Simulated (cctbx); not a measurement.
## Accept or mend?

Cell a = 11.9680 Å, b = 11.9680 Å, c = 11.9680 Å, α = 90.00°, β = 90.00°, γ = 90.00°; space group Fd-3m (no. 227, origin choice 1).

The data are simulated with cctbx, not measured: synchrotron X-rays, λ = 0.4959 Å, to d = 0.7 Å, 95 % of the full sphere, strongest reflection 5000 counts, noise from counting, a 3 % proportional error and a noise floor of 2 counts (s.d.); no absorption.

An anisotropic refinement with weights 1/σ² prints:

```text
Rint 0.042, 155 unique reflections to 0.70 A
cycle     R1     wR2    GooF  max shift (A)
   1  0.1007  0.2216  15.844   0.00008
   6  0.0229  0.0505   3.611   0.00001
final R1 0.0229 wR2 0.0505 GooF 3.611  parameters 11  data/parameter 14.1
atom        x        y        z      Ueq    occ   su(xyz)  su(Uiso or U11)
Ta1    0.12500  0.62500  0.12500   0.0052  1.000  0.00000  0.0002
Hf1    0.06812  0.25000  0.25000   0.0053  1.000  0.00005  0.0003
Co1    0.32759  0.82759  0.32759   0.0042  1.000  0.00012  0.0004
Mn1    0.12500  0.12500  0.12500   0.7113  1.000  0.00000  0.0890
difference map: max 16.82 min -1.91 rms 0.59
Q1    0.1250  0.1250  0.1250   16   16.82  0.00 A from Mn1
Q2    0.0000  0.0000  0.0000    8    1.33  2.18 A from Hf1
Q3    0.0202  0.0202  0.1160   96    0.89  0.86 A from Hf1
Q4    0.0949  0.0949  0.4051   32    0.84  0.36 A from Co1
Q5    0.0425  0.0425  0.4575   32    0.83  0.73 A from Co1
Q6    0.0978  0.0978  0.9022   32    0.79  1.55 A from Co1
```

Q: Accept it or mend it, and why?

Mend it. The fault: wrong element: Mn1 is N. Against the right model at the same level, R1 goes from 0.0059 to 0.0229 and GooF from 0.96 to 3.61, U of Mn1 swells from 0.0106 to 0.7113 Å² and the top difference peak, 16.8 e/Å³, lies on Mn1. Mn1 has 18 electrons too many and its U swells to shed them, as expected.

The compound is Hf3TaCo2N. The right model at the same level gives:

```text
Rint 0.042, 155 unique reflections to 0.70 A
cycle     R1     wR2    GooF  max shift (A)
   1  0.0096  0.0237   1.693   0.00024
   2  0.0059  0.0134   0.956   0.00000
final R1 0.0059 wR2 0.0134 GooF 0.956  parameters 11  data/parameter 14.1
atom        x        y        z      Ueq    occ   su(xyz)  su(Uiso or U11)
Ta1    0.12500  0.62500  0.12500   0.0052  1.000  0.00000  0.0001
Hf1    0.06811  0.25000  0.25000   0.0052  1.000  0.00001  0.0001
Co1    0.32769  0.82769  0.32769   0.0042  1.000  0.00003  0.0001
N1     0.12500  0.12500  0.12500   0.0106  1.000  0.00000  0.0011
difference map: max 0.62 min -0.75 rms 0.17
Q1    0.0637  0.0637  0.3304   96    0.69  1.13 A from Co1
Q2    0.0287  0.0287  0.8340   96    0.61  0.52 A from Hf1
Q3    0.0000  0.0000  0.1102   48    0.59  0.86 A from Hf1
Q4    0.0216  0.0832  0.9168   96    0.44  1.57 A from Hf1
Q5    0.0595  0.1270  0.3730   96    0.42  0.86 A from Co1
Q6    0.0230  0.1440  0.7867  192    0.42  1.73 A from Hf1
```

Isotropic U is held between 0.0001 and 1 Å² by the program, and listed peak heights are interpolated, so they can pass the grid's maximum.

The model was made for the exercise: a known structure type with other elements put in, its volume estimated, not relaxed; displacement parameters are assumed.

Wall times of the underlying runs (cctbx, Hf3TaCo2N), all on 1 thread of Arm Neoverse N1, shared host:

| run | wall time |
| --- | --- |
| refinement | 0.64 s |
| refinement (altered settings) | 0.84 s |

[Middle refinement cycles are left out of these outputs.]

[Logs are printed without paths, hosts, clocks, repeated set-up lines and the standing remarks that a program may print on its own settings, such as how far it seeks lower states.]
